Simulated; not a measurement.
# Y/SnS2/Y: the effect of an inserted layer, part 3 of 3

What does a monolayer at the interface do to tunnelling in Y/SnS2/Y? Both electrodes are Y hcp(0001); the barrier is SnS2 1T layers (two layers in the relaxed core). In the first transport cell, after relaxation, the nearest pair of electrode and barrier is Y–S at 2.57 Å, along the normal, at the lower face and Y–S at 2.57 Å, along the normal, at the upper one. Added layers are forced onto the same net, whatever their own spacing. All share a net of side 3.68 Å, which strains the lower electrode by +0.5 % and the barrier by +0.0 %, against typed lattice constants near PBE's. The first steps treat the bulk electrodes alone.

PBE+D3(BJ) DFT, plane waves, PAW files (the session's first sound run).

So far, transmission at the Fermi level (a spin, zone mean): step 4 (T(E) of the junction, inserted clean, atomic planes in the barrier 6) 0.267; step 5 (conductance on a fine mesh, inserted clean, atomic planes in the barrier 6) 0.297; step 7 (transmission over a wide range of energy, inserted 1 monolayer of Ag at the …) 0.0600; step 8 (conductance, inserted 1 monolayer of Ag at the left face, gap between the …) 0.0744.

## Step 9: Relaxation, 15 atoms, inserted 1 monolayer of Ru at the left face

This step: PBE+D3(BJ) DFT, plane waves, PAW files.

System of this step: Y/1 monolayer of Ru/SnS2/Y. The cell holds 15 atoms: 8 Y, 1 Ru, 4 S and 2 Sn. Cell: a = 3.680 Å, b = 3.680 Å, c = 50.272 Å, α = 90.0°, β = 90.0°, γ = 120.0°. Vacuum lies along c.

File input.yaml:

```yaml
crystal:
  lattice:
    - [3.68, 0.0, 0.0]
    - [-1.84, 3.1869734859, 0.0]
    - [0.0, 0.0, 50.2721364558]
  atoms:
    - { symbol: "Y", position: [0.33333333, 0.66666667, 0.1591338774] }
    - { symbol: "Y", position: [0.0, 0.0, 0.215311234] }
    - { symbol: "Y", position: [0.33333333, 0.66666667, 0.2714885907] }
    - { symbol: "Y", position: [0.0, 0.0, 0.3276659473] }
    - { symbol: Ru, position: [0.33333333, 0.66666667, 0.3807212224] }
    - { symbol: S, position: [0.66666667, 0.33333333, 0.4384072529] }
    - { symbol: Sn, position: [0.33333333, 0.66666667, 0.4678470203] }
    - { symbol: S, position: [0.0, 0.0, 0.4972867876] }
    - { symbol: S, position: [0.66666667, 0.33333333, 0.5557684875] }
    - { symbol: Sn, position: [0.33333333, 0.66666667, 0.5852082548] }
    - { symbol: S, position: [0.0, 0.0, 0.6146480222] }
    - { symbol: "Y", position: [0.0, 0.0, 0.6723340527] }
    - { symbol: "Y", position: [0.33333333, 0.66666667, 0.7285114093] }
    - { symbol: "Y", position: [0.0, 0.0, 0.784688766] }
    - { symbol: "Y", position: [0.33333333, 0.66666667, 0.8408661226] }
kpoints:
  mp_grid: { grid: [8, 8, 1] }
scf:
  occupations: { method: fermi_dirac, width: 0.1 }
  max_iter: 150
hamiltonian:
  xc: pbe
  dispersion: d3bj
efield:
  axis: 3
  dipole_correction: true
relax:
  f_tol: 0.04
  max_steps: 60
output:
  forces: true
```

On the command line:

```sh
dft run input.yaml --threads 4 --pin off --max-ram 10240MiB --backend cpu --events-out ev --progress --plain --runs-dir out
```

The job ended after 4.5 min (4 threads of Arm Neoverse V2, shared host; peak memory 1.6 GiB).

Relaxation path (22 of 28):

| step | energy less that of the first step (eV) | largest force component (eV/Å) |
| --- | --- | --- |
| 1 | 0.0000 | 2.2971 |
| 2 | -0.8872 | 2.3129 |
| 4 | -1.7589 | 0.9134 |
| 5 | -1.9516 | 0.3711 |
| 6 | -2.1037 | 0.5289 |
| 7 | -2.2901 | 0.6577 |
| 9 | -2.4710 | 0.9446 |
| 10 | -2.3728 | 0.6622 |
| 11 | -2.5241 | 0.5426 |
| 13 | -2.3740 | 0.5542 |
| 14 | -2.5027 | 5.1888 |
| 15 | -2.5306 | 0.4880 |
| 16 | -2.5496 | 0.2533 |
| 18 | -2.5998 | 0.0711 |
| 19 | -2.6258 | 0.3507 |
| 20 | -2.6518 | 0.5527 |
| 22 | -2.6905 | 0.1742 |
| 23 | -2.6952 | 0.1938 |
| 24 | -2.6898 | 1.5033 |
| 25 | -2.6957 | 0.1933 |
| 27 | -2.6962 | 0.0185 |
| 28 | -2.6962 | 0.0185 |

Relaxation steps 9, 10, 12, 13, 14, 24 were tried and not accepted.

Forces are held to the 6 operations that the run works with; a distortion that breaks them can't arise in this run.

The atoms that moved most (Å):

| atom | dx | dy | dz | length |
| --- | --- | --- | --- | --- |
| Y1 | 0.000 | 0.000 | 1.507 | 1.507 |
| Y4 | 0.000 | 0.000 | 1.418 | 1.418 |
| Y2 | 0.000 | 0.000 | 1.413 | 1.413 |
| Y3 | 0.000 | 0.000 | 1.356 | 1.356 |
| Y15 | 0.000 | 0.000 | -0.882 | 0.882 |
| Y14 | 0.000 | 0.000 | -0.785 | 0.785 |
| Y13 | 0.000 | 0.000 | -0.759 | 0.759 |
| Y12 | 0.000 | 0.000 | -0.745 | 0.745 |

The relaxed structure:

```xyz
15
Lattice="3.6800 0.0000 0.0000 -1.8400 3.1870 0.0000 0.0000 0.0000 50.2721" Properties=species:S:1:pos:R:3
Y     0.0000    2.1246    9.5070
Y     0.0000    0.0000   12.2373
Y     0.0000    2.1246   15.0046
Y     0.0000    0.0000   17.8906
Ru    0.0000    2.1246   19.5846
S     1.8400    1.0623   21.4270
Sn    0.0000    2.1246   23.1382
S     0.0000    0.0000   24.6157
S     1.8400    1.0623   27.3664
Sn    0.0000    2.1246   28.8249
S     0.0000    0.0000   30.4775
Y     0.0000    0.0000   33.0551
Y     0.0000    2.1246   35.8644
Y     0.0000    0.0000   38.6627
Y     0.0000    2.1246   41.3902
```

The largest force component on a free atom ends at 0.018 eV/Å. At one or more of this run's solves the program warned of density in the dipole ramp over its bound, where dipole, forces and levels can be off.

## Step 10: The open system: T(E), inserted 1 monolayer of Ru at the left face, gap between the electrodes 15.16 Å

This step: PBE DFT, plane waves, PAW files; ballistic transmission by layer matching between semi-infinite leads.

System of this step: Y/1 monolayer of Ru/SnS2/Y. The cell holds 29 atoms: 22 Y, 1 Ru, 4 S and 2 Sn. Its edges and angles: a = 3.680 Å, b = 3.680 Å, c = 84.863 Å, α = 90.0°, β = 90.0°, γ = 120.0°. Regions: left electrode, 11 atoms (11 Y); barrier, 7 atoms (1 Ru, 4 S and 2 Sn); right electrode, 11 atoms (11 Y). Vacuum lies along c.

File input.yaml:

```yaml
crystal:
  lattice:
    - [3.68, 0.0, 0.0]
    - [-1.84, 3.1869734859, 0.0]
    - [0.0, 0.0, 84.8633109767]
  atoms:
    - { symbol: "Y", position: [0.0, 0.0, 0.0824855868] }
    - { symbol: "Y", position: [0.33333333, 0.66666667, 0.1152202582] }
    - { symbol: "Y", position: [0.0, 0.0, 0.1479549296] }
    - { symbol: "Y", position: [0.33333333, 0.66666667, 0.1806896011] }
    - { symbol: "Y", position: [0.0, 0.0, 0.2134242725] }
    - { symbol: "Y", position: [0.33333333, 0.66666667, 0.246158944] }
    - { symbol: "Y", position: [0.0, 0.0, 0.2788936154] }
    - { symbol: "Y", position: [0.33333333, 0.66666667, 0.3116282869] }
    - { symbol: "Y", position: [0.0, 0.0, 0.3443629583] }
    - { symbol: "Y", position: [0.33333333, 0.66666667, 0.3770976297] }
    - { symbol: "Y", position: [0.0, 0.0, 0.4111046305] }
    - { symbol: Ru, position: [0.33333333, 0.66666667, 0.4310659576] }
    - { symbol: S, position: [0.66666667, 0.33333333, 0.4527765856] }
    - { symbol: Sn, position: [0.33333333, 0.66666667, 0.4729406233] }
    - { symbol: S, position: [0.0, 0.0, 0.4903513544] }
    - { symbol: S, position: [0.66666667, 0.33333333, 0.5227639455] }
    - { symbol: Sn, position: [0.33333333, 0.66666667, 0.5399514655] }
    - { symbol: S, position: [0.0, 0.0, 0.5594251516] }
    - { symbol: "Y", position: [0.0, 0.0, 0.5897980299] }
    - { symbol: "Y", position: [0.33333333, 0.66666667, 0.6229023703] }
    - { symbol: "Y", position: [0.0, 0.0, 0.6556370417] }
    - { symbol: "Y", position: [0.33333333, 0.66666667, 0.6883717131] }
    - { symbol: "Y", position: [0.0, 0.0, 0.7211063846] }
    - { symbol: "Y", position: [0.33333333, 0.66666667, 0.753841056] }
    - { symbol: "Y", position: [0.0, 0.0, 0.7865757275] }
    - { symbol: "Y", position: [0.33333333, 0.66666667, 0.8193103989] }
    - { symbol: "Y", position: [0.0, 0.0, 0.8520450704] }
    - { symbol: "Y", position: [0.33333333, 0.66666667, 0.8847797418] }
    - { symbol: "Y", position: [0.0, 0.0, 0.9175144132] }
kpoints:
  mp_grid: { grid: [8, 8, 1] }
scf:
  occupations: { method: fermi_dirac, width: 0.1 }
  max_iter: 150
hamiltonian:
  xc: pbe
output:
  transmission:
    kmesh: [12, 12]
    e_range: [-4, 2]
    de: 0.1
    leads: [[4, 6], [23, 25]]
  dos: { projected: true, e_range: [-6, 5], de: 0.05 }
  write_potential: true
  write_density: true
  volumetric_format: npy
```

It took 3.5 min on 4 threads; peak memory 4.5 GiB.

At the Fermi level the transmission is 0.16, as a zone mean for one spin on this coarse mesh. In the worse lead the potential repeats within 76 meV, which the program flags as too much for a lead, so G carries that doubt.

## Step 11: Conductance, inserted 1 monolayer of Ru at the left face, gap between the electrodes 15.16 Å

Changes to input.yaml since step 10:

```diff
@@ -44,9 +44,5 @@
   transmission:
-    kmesh: [12, 12]
-    e_range: [-4, 2]
-    de: 0.1
+    kmesh: [30, 30]
+    e_range: [-0.26, 0.27]
+    de: 0.0375
     leads: [[4, 6], [23, 25]]
-  dos: { projected: true, e_range: [-6, 5], de: 0.05 }
-  write_potential: true
-  write_density: true
-  volumetric_format: npy
```

Elapsed: 11 min, on 4 threads; peak memory 4 GiB; 25 min of CPU time.

G = 1.0e14 S/m² (1/G = 0.00993 Ω µm²), 0.52 times the clean junction, a change inside the error estimates. The largest error estimate is 111 %, from the leads' potential steps. In the worse lead the potential repeats within 76 meV, which the program flags as too much for a lead, so G carries that doubt.

## Step 12: The runs side by side

This step: Conductance with and without an inserted layer.

No new run: the results side by side.

Ladder, by row:

| level | run | G (S/m²) | resistance beyond half of each lead's own (Ω µm²) | core seconds |
| --- | --- | --- | --- | --- |
| clean | converged | 1.94e14 | 0.004136 | 1317 |
| 1 monolayer of Ag at the left face | converged | 5.00e13 | 0.01898 | 1536 |
| 1 monolayer of Ru at the left face | converged | 1.01e14 | 0.008921 | 1525 |

## Step 13: A repeat with changed settings

This step: PBE DFT, plane waves, PAW files; ballistic transmission by layer matching between semi-infinite leads; changed: output.transmission.e_range = [-80, 80], output.transmission.de = 5.

System of this step: Y/SnS2/Y. The cell holds 28 atoms: 22 Y, 4 S and 2 Sn. Cell: a = 3.680 Å, b = 3.680 Å, c = 83.807 Å, α = 90.0°, β = 90.0°, γ = 120.0°. Regions: left electrode, 11 atoms (11 Y); barrier, 6 atoms (4 S and 2 Sn); right electrode, 11 atoms (11 Y). Vacuum lies along c.

This run repeats an earlier one, its twin (the spectrum run, 6 atomic planes between the electrodes, clean), with two settings changed (output.transmission.e_range, output.transmission.de; files written aside). The setting was drawn as a possible misstep, on purpose. Where the input is shown as a difference, that is against the step before, not the twin.

File input.yaml:

```yaml
crystal:
  lattice:
    - [3.68, 0.0, 0.0]
    - [-1.84, 3.1869734859, 0.0]
    - [0.0, 0.0, 83.8067918871]
  atoms:
    - { symbol: "Y", position: [0.0, 0.0, 0.0835254499] }
    - { symbol: "Y", position: [0.33333333, 0.66666667, 0.1166727944] }
    - { symbol: "Y", position: [0.0, 0.0, 0.1498201389] }
    - { symbol: "Y", position: [0.33333333, 0.66666667, 0.1829674834] }
    - { symbol: "Y", position: [0.0, 0.0, 0.2161148279] }
    - { symbol: "Y", position: [0.33333333, 0.66666667, 0.2492621725] }
    - { symbol: "Y", position: [0.0, 0.0, 0.282409517] }
    - { symbol: "Y", position: [0.33333333, 0.66666667, 0.3155568615] }
    - { symbol: "Y", position: [0.0, 0.0, 0.348704206] }
    - { symbol: "Y", position: [0.33333333, 0.66666667, 0.3818515505] }
    - { symbol: "Y", position: [0.0, 0.0, 0.4153917222] }
    - { symbol: S, position: [0.0, 0.0, 0.4460522995] }
    - { symbol: Sn, position: [0.66666667, 0.33333333, 0.4658432412] }
    - { symbol: S, position: [0.33333333, 0.66666667, 0.4832811072] }
    - { symbol: S, position: [0.0, 0.0, 0.516671631] }
    - { symbol: Sn, position: [0.66666667, 0.33333333, 0.5341125635] }
    - { symbol: S, position: [0.33333333, 0.66666667, 0.5538588086] }
    - { symbol: "Y", position: [0.33333333, 0.66666667, 0.5845773805] }
    - { symbol: "Y", position: [0.66666667, 0.33333333, 0.6181484495] }
    - { symbol: "Y", position: [0.33333333, 0.66666667, 0.651295794] }
    - { symbol: "Y", position: [0.66666667, 0.33333333, 0.6844431385] }
    - { symbol: "Y", position: [0.33333333, 0.66666667, 0.717590483] }
    - { symbol: "Y", position: [0.66666667, 0.33333333, 0.7507378275] }
    - { symbol: "Y", position: [0.33333333, 0.66666667, 0.7838851721] }
    - { symbol: "Y", position: [0.66666667, 0.33333333, 0.8170325166] }
    - { symbol: "Y", position: [0.33333333, 0.66666667, 0.8501798611] }
    - { symbol: "Y", position: [0.66666667, 0.33333333, 0.8833272056] }
    - { symbol: "Y", position: [0.33333333, 0.66666667, 0.9164745501] }
kpoints:
  mp_grid: { grid: [8, 8, 1] }
scf:
  occupations: { method: fermi_dirac, width: 0.1 }
  max_iter: 150
hamiltonian:
  xc: pbe
output:
  transmission:
    kmesh: [12, 12]
    e_range: [-80, 80]
    de: 5
    leads: [[4, 6], [22, 24]]
  dos: { projected: true, e_range: [-6, 5], de: 0.05 }
  write_potential: true
  write_density: true
  volumetric_format: npy
```

The job ended after 0.03 s (4 threads; peak memory 0.086 GiB).

The input was rejected at the start.

The program's message: “Error: inconsistent input (output.transmission.e_range, basis.ecutwfc): energies over 52 eV from the Fermi level are not served at this cutoff: ask for nearer ones, or raise it”

The change that led to it: output.transmission.e_range = [-80, 80] and output.transmission.de = 5.

## Step 14: What came out

* conductance, clean: 1.9e14 S/m²
* conductance, 1 monolayer of Ag at the left face: 5.0e13 S/m²
* conductance, 1 monolayer of Ru at the left face: 1.0e14 S/m²

In words: With 1 monolayer of Ag at the left face the conductance is 0.26 times that of the clean junction. With 1 monolayer of Ru at the left face the conductance is 0.52 times that of the clean junction, a change inside the error estimates. The program's largest error estimate on these conductances is 111 %, from the leads' potential steps, in the run that gave 1.0e14 S/m², so that value may be off by a large factor, and what is derived from it shares the doubt. In 2 of these 3 runs a lead's potential steps by more than 25 meV, which the program flags as too much. No spin-orbit coupling, phonons, disorder or image charges enter; the interfaces are ordered, one cell wide and lattice-matched by strain. Semilocal gaps are too small, which can bring a band edge of the barrier nearer to the Fermi level than it is.

[Logs are printed without paths, hosts, clocks, repeated set-up lines and the standing remarks that a program may print on its own settings, such as how far it seeks lower states.]

[Hosts, paths, dates, database ids (printed as entryN), source tags and the programs' standing remarks are cut or masked in the printed files.]
